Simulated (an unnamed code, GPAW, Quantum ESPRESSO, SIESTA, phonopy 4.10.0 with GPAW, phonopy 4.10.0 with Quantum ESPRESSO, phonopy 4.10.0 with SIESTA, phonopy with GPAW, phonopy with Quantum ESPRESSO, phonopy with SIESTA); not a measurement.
# Te2Mo (P-3m1): frozen phonons in the unit cell

Is this structure of Te2Mo (P-3m1) stable at the zone centre, and do the programs agree?

Program: Quantum ESPRESSO 7.5. Level of theory: DFT LDA, scalar-relativistic, plane waves, JTH PAW pseudopotentials (first level). Results are calculated unless marked as measured.

## (1) Starting point

The cell holds 3 atoms: 1 Mo and 2 Te. Its edges and angles: a = 3.530 Å, b = 3.530 Å, c = 20.000 Å, α = 90.0°, β = 90.0°, γ = 120.0°. Vacuum lies along c.

## (2) A first look

A cheap run with smearing and empty bands tells whether the crystal has a gap, which sets the smearing width and the k meshes later on.

This step: DFT LDA, scalar-relativistic, plane waves, PAW; PAW set soft_1 (unnamed code).

input.yaml

```yaml
crystal:
  lattice:
    - [3.53, 0.0, 0.0]
    - [-1.765, 3.05707, 0.0]
    - [0.0, 0.0, 20.0]
  atoms:
    - { symbol: Mo, position: [0.0, 0.0, 0.5] }
    - { symbol: Te, position: [0.333333, 0.666667, 0.5828] }
    - { symbol: Te, position: [0.666667, 0.333333, 0.4172] }
kpoints:
  mp_grid: { grid: [6, 6, 1] }
hamiltonian:
  xc: lda
  pseudopotentials: { kind: paw, paw: { folder: soft_1 }, xc_functional: pbe }
scf:
  occupations: { method: gaussian, width: 0.1 }
output:
  forces: true
  stress: true
  eigenvalues: true
```

The run is started by

```sh
dft run input.yaml --threads 2 --pin off --max-ram 5120MiB --backend cpu --events-out ev --progress --plain --runs-dir out
```

Then come: relaxing the cell, Quantum ESPRESSO LDA; displaced cells, Quantum ESPRESSO LDA (own cell); force constants by phonopy, Quantum ESPRESSO LDA (own cell); relaxing the cell, GPAW LDA; forces on displaced atoms, GPAW LDA (own cell); force constants by phonopy, GPAW LDA (own cell); the two compared: Quantum ESPRESSO LDA JTH PAW 40 (own cell) and GPAW LDA 500 (own cell); relaxing the cell, SIESTA LDA SZP; displaced cells, SIESTA LDA SZP (own cell); from forces to phonons, SIESTA LDA SZP (own cell); side by side: Quantum ESPRESSO LDA JTH PAW 40 (own cell) and SIESTA LDA SZP (own cell); the ladder. Settings of the main run: X LDA, P JTH PAW, cutoff 40 Ry, smearing width 0.00735 Ry, 12×12×1 k-mesh, own relaxed cell on, 1×1×1 supercell, displacement 0.02 Å, n displaced cells 3.

What does the calculation give for the highest and lowest optical mode, Quantum ESPRESSO LDA JTH PAW 40 (own cell)?

With Quantum ESPRESSO LDA the optical modes of Te2Mo at the zone centre run from 114 to 256 cm⁻¹, so it is stable at Γ. Each in its own relaxed cell, GPAW LDA 500 misses Quantum ESPRESSO LDA JTH PAW 40 by 0.24 %, and SIESTA LDA SZP, the farthest, misses it by 2.7 % of its highest frequency (root mean square). GPAW LDA 500 (own cell) and SIESTA LDA SZP (own cell) stand 2.8 % apart by the same measure.

* highest and lowest optical mode, Quantum ESPRESSO LDA JTH PAW 40 (own cell): 256 and 114 cm⁻¹
* highest and lowest optical mode, GPAW LDA 500 (own cell): 255 and 114 cm⁻¹
* highest and lowest optical mode, SIESTA LDA SZP (own cell): 267 and 109 cm⁻¹
* highest optical zone-centre mode (no LO-TO term) (first level): 255.8 cm⁻¹

The cell of SIESTA LDA SZP differs by 5.6 % in volume, so its closeness in frequency holds a cancellation. Where modes are paired by rank, a crossing of modes can hide larger changes than these shares show. No row of the table has an imaginary mode at the zone centre; other wavevectors were not solved. These are harmonic frequencies at zero temperature: anharmonic shifts and linewidths and thermal expansion are left out. Spin-orbit coupling is left out, which can matter for the heavy elements here. The sheet is repeated along c with vacuum between and no cut of the Coulomb interaction. The unnamed code's run uses PAW files made for PBE under another functional. The sheet was typed on a prototype. The electrons are smeared by 0.1 eV in the forces, which acts like an electron temperature; in a metal or semimetal, modes can move by several per cent with it and with the k mesh.

Measured cost of this study's runs, whether or not they are used above (LDA, Te2Mo, 3 atoms), on shared hosts:

| program | run | k-mesh | cutoff | basis | supercell | hardware | wall time |
| --- | --- | --- | --- | --- | --- | --- | --- |
| unnamed code | SCF | 6×6×1 | 420 eV | – | – | 2 threads of Arm Neoverse V2 | 2.9 s |

[Host names and launcher messages were left out of these logs when they were recorded.]

[Logs are printed without paths, hosts, clocks, repeated set-up lines and the standing remarks that a program may print on its own settings, such as how far it seeks lower states.]

[Hosts, paths, dates, database ids (printed as entryN), source tags and the programs' standing remarks are cut or masked in the printed files.]
